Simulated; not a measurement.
# Vacuum decay of the filled states above the Rh(110)-(1×3) missing-row surface at −1 V sample bias

A tunnelling microscope holds its height through the steep fall of the current with distance. For the missing-row surface Rh(110)-(1×3), probed at a sample bias of −1 V, the question is how fast the density of the filled states falls off into the vacuum, and by what factor the current drops when the tip withdraws by one ångström. The first attempt below contains an error, which a check exposes and which is then corrected.

## From the barrier to the current

Energies $E$ are counted from the Fermi level and $e$ is the positive elementary charge, so the bias window runs from $eV=-1$ eV to zero. The vacuum potential is taken as flat, at a height $\phi$ above the Fermi level. A state with parallel wavevector $k$ then has an amplitude that decays as

$$e^{-\sqrt{\kappa^2+k^2}\,z},\qquad \frac{\hbar^2\kappa^2}{2m_0}=\phi-E .$$

In the Tersoff-Hamann approximation the current follows the density of the states in the window, taken at the centre of the tip.

States higher in the window reach farther. Since $d\kappa/dE=-1/(2\kappa\,\hbar^2/2m_0)$, the factor $e^{-2\kappa z}$ grows with energy as $e^{E/E_0}$, where

$$E_0=\frac{\hbar^2}{2m_0}\frac{\kappa}{z}.$$

If the density of states is flat across the window, averaging $E$ with this weight gives

$$\langle E\rangle=eV-E_0+\frac{eV}{e^{eV/E_0}-1}.$$

Parallel momentum steepens the decay. With equal weights for all $k$ and $q=\sqrt{\kappa^2+k^2}$, the sum is

$$\frac{1}{2\pi}\int_\kappa^\infty q\,e^{-2qz}\,dq=\frac{\kappa}{4\pi z}\,e^{-2\kappa z}\left(1+\frac{1}{2\kappa z}\right).$$

The second term in the bracket is about a tenth here and is dropped. The prefactor $1/z$ adds $1/z$ to the logarithmic slope of the density, so the apparent decay constant is $\kappa_{app}=\kappa+1/2z$.

| quantity | symbol | value | unit | origin |
| --- | --- | --- | --- | --- |
| work function of the upper face | $\phi$ | 5.113 | eV | computed [1] |
| sample bias: states between the Fermi level and eV count | $V$ | −1 | V | chosen condition |
| middle of the range of heights, 3 to 5 Å over the top atoms, in which the decay is read | $z$ | 4 | Å | chosen condition |
| computed decay constant: half the slope of ln(density) between 3 and 5 Å | $\kappa_{ref}$ | 1.286 | 1/Å | computed [1] |
| mean energy of the window weighted by the computed local density of states in the vacuum (over Rh (atom 12)) | $\langle E\rangle_{LDOS}$ | −0.47 | eV | computed [1] |

[1] Computed: unnamed code, plane-wave DFT, LDA, built-in PAW; Tersoff-Hamann images.

Constants: $\hbar^2/2m_0$ = 3.81 eV Å².

## First attempt

At the Fermi level the decay constant is

$$\kappa_F=\sqrt{\frac{5.113\ \text{eV}}{3.81\ \text{eV Å}^2}}=1.158\ \text{Å}^{-1}.$$

This value sets the energy scale of the weighting:

$$E_0=\frac{3.81\ \text{eV Å}^2\times1.158\ \text{Å}^{-1}}{4\ \text{Å}}=1.103\ \text{eV}.$$

The mean energy of the states seen, in eV, is

$$\langle E\rangle=-1-1.103+\frac{-1}{e^{-1/1.103}-1}=-2.103+\frac{1}{0.5961}=-0.425\ \text{eV}.$$

The bias changes the barrier by this mean energy, which is added to the work function:

$$\kappa=\sqrt{\frac{5.113+(-0.425)}{3.81}}\ \text{Å}^{-1}=1.109\ \text{Å}^{-1}.$$

## The check and the repair

This result lies below $\kappa_F=1.158$ Å⁻¹. States at the Fermi level, which are nearer the vacuum level, would then decay faster than deeper ones. That contradicts the weighting just used, in which the higher states reach farther.

The fault is the sign in the last step. The barrier is $\phi-E$, and for a filled state $E$ is negative, so the barrier is higher than the work function. The value 1.109 Å⁻¹ belongs to empty states 0.425 eV above the Fermi level, which do see a lower barrier. For the filled states

$$\kappa=\sqrt{\frac{5.113-(-0.425)}{3.81}}\ \text{Å}^{-1}=1.206\ \text{Å}^{-1},$$

now above $\kappa_F$, as it must be. The sum over parallel momenta raises it to

$$\kappa_{app}=1.206+\frac{1}{2\times4}=1.331\ \text{Å}^{-1}.$$

For a withdrawal of one ångström the current falls by the factor

$$f=e^{2\times1.331\times1}=14.3,$$

and one decade of current corresponds to

$$d_{10}=\frac{\ln 10}{2\times1.331\ \text{Å}^{-1}}=0.865\ \text{Å}.$$

## What the computed density says

The fuller calculation is a plane-wave DFT run in the local density approximation (LDA). It gives the density of the window states, averaged over planes parallel to the surface.

Computed planar mean of the density of the window (computed: unnamed code, plane-wave DFT, LDA, built-in PAW; Tersoff-Hamann images):

| height over the top atom (Å) | density (e/Å³) |
| --- | --- |
| 3.000 | 1.853×10⁻⁴ |
| 3.500 | 5.181×10⁻⁵ |
| 4.000 | 1.434×10⁻⁵ |
| 4.500 | 3.949×10⁻⁶ |
| 5.000 | 1.085×10⁻⁶ |

Half the slope of the logarithm of this density between 3 and 5 Å is $\kappa_{ref}=1.286$ Å⁻¹. If the slope were put down to a barrier alone, that barrier would be

$$\phi_{app}=3.81\times1.286^2\ \text{eV}=6.30\ \text{eV},$$

which is 1.19 eV above the computed work function.

The depth of the states explains only part of this excess. Weighted by the computed local density of states above one of the Rh atoms, the mean energy is −0.47 eV, which gives

$$\kappa_{LDOS}=\sqrt{\frac{5.113-(-0.47)}{3.81}}\ \text{Å}^{-1}=1.211\ \text{Å}^{-1}.$$

This hardly differs from 1.206 Å⁻¹, so the assumption of a flat density of states does little harm. The parallel wavevector that would make up the rest is

$$k_\parallel^{eff}=\sqrt{1.286^2-1.211^2}\ \text{Å}^{-1}=0.43\ \text{Å}^{-1}.$$

| step | symbol | value | unit |
| --- | --- | --- | --- |
| decay constant at the Fermi level | $\kappa_F$ | 1.158 | 1/Å |
| energy scale of the weighting | $E_0$ | 1.103 | eV |
| mean energy of the states seen | $\langle E\rangle$ | −0.425 | eV |
| decay constant at that energy, zero parallel momentum | $\kappa$ | 1.206 | 1/Å |
| with the sum over parallel momenta | $\kappa_{app}$ | 1.331 | 1/Å |
| fall of the current for one ångström | $f$ | 14.3 | – |
| distance for one decade | $d_{10}$ | 0.865 | Å |
| apparent barrier height that this slope means | $\phi_{app}$ | 6.30 | eV |
| decay constant at that energy, zero parallel momentum | $\kappa_{LDOS}$ | 1.211 | 1/Å |
| parallel wavevector that would make up the rest | $k_\parallel^{eff}$ | 0.43 | 1/Å |

| quantity | this estimate | held against | unit | estimate less reference |
| --- | --- | --- | --- | --- |
| decay constant, zero parallel momentum | 1.206 | 1.286 (a) | 1/Å | −0.080 (−6.2 %) |
| decay constant with the sum over parallel momenta | 1.331 | 1.286 (a) | 1/Å | +0.045 (+3.5 %) |
| fall of the current for one ångström | 14.3 | 13.1 (a) | – | +1.2 (+9.2 %) |

(a) Full calculation, as in [1].

## Weighing the two estimates

Without parallel momentum the estimate is 0.080 Å⁻¹ too low; with the equal-weight sum it is 0.045 Å⁻¹ too high. The exponential turns this last miss of 3.5 % into 9.2 % in the current factor. The term dropped from the sum doesn't help: keeping it would raise the estimate by a further 0.01 Å⁻¹ or so.

The computed densities point to one cause of the excess. They fall by a factor of about 3.6 over each half ångström, and by slightly more over the last than over the first. In a flat potential the planar mean is a sum of decaying exponentials with positive weights. The slowest of them gain with height, so the decay could only become gentler. That it steepens argues for a potential that is still rising towards the vacuum level, as the exchange-correlation tail does.

Such a tail lowers the local decay constant by about 0.11 Å⁻¹ per electronvolt. A depth of about 0.4 eV would therefore account for the whole miss, and in LDA the tail at densities this thin is of that order. The run warned of a rough exchange-correlation potential in thin density, so the exact shape of the tail deserves less trust than its sign.

The origin of $z$ matters too. It should be the plane where all parallel momenta weigh alike, and its position is uncertain by about an ångström, which moves $\kappa_{app}$ by about 0.03 Å⁻¹ either way. This could enlarge or reduce the miss, but it cannot produce the steepening. Equal weights are an approximation too. For the empty states at a bias of +1 V the full calculation gives a decay constant of only about 1.1 Å⁻¹, where the same estimate would give about 1.2 Å⁻¹, so the spread over parallel momenta depends on the states in the window.

The tail also bears on the estimate without parallel momentum. Because it lowers the decay, it cannot lift 1.206 to 1.286 Å⁻¹. States with parallel momentum are therefore needed, and $k_\parallel^{eff}$ understates that momentum, since it absorbs the effect of the tail.

For this surface, then, the computed density of the filled states falls as $e^{-2\kappa_{ref}z}$ with $\kappa_{ref}=1.286$ Å⁻¹, and the current drops by a factor of 13.1 per ångström, against 14.3 from the hand estimate. Both are averages over the surface. The corrugation dies out with height, so the current falls faster than this above the rows and more slowly above the troughs. With a real tip the barrier is the mean of two work functions, lowered by the image force, which a semilocal potential lacks, so a measured factor depends on the tip as well.

Measured cost of this study's runs, whether or not they are used above (LDA, Rh, 14 atoms, cutoff 420 eV), all on 4 threads of Arm Neoverse V1, shared host:

| run | k-mesh | wall time |
| --- | --- | --- |
| relaxation of atoms | 3×10×1 | 3.1 min |
| SCF and DOS | 6×22×1 | 6.6 min |
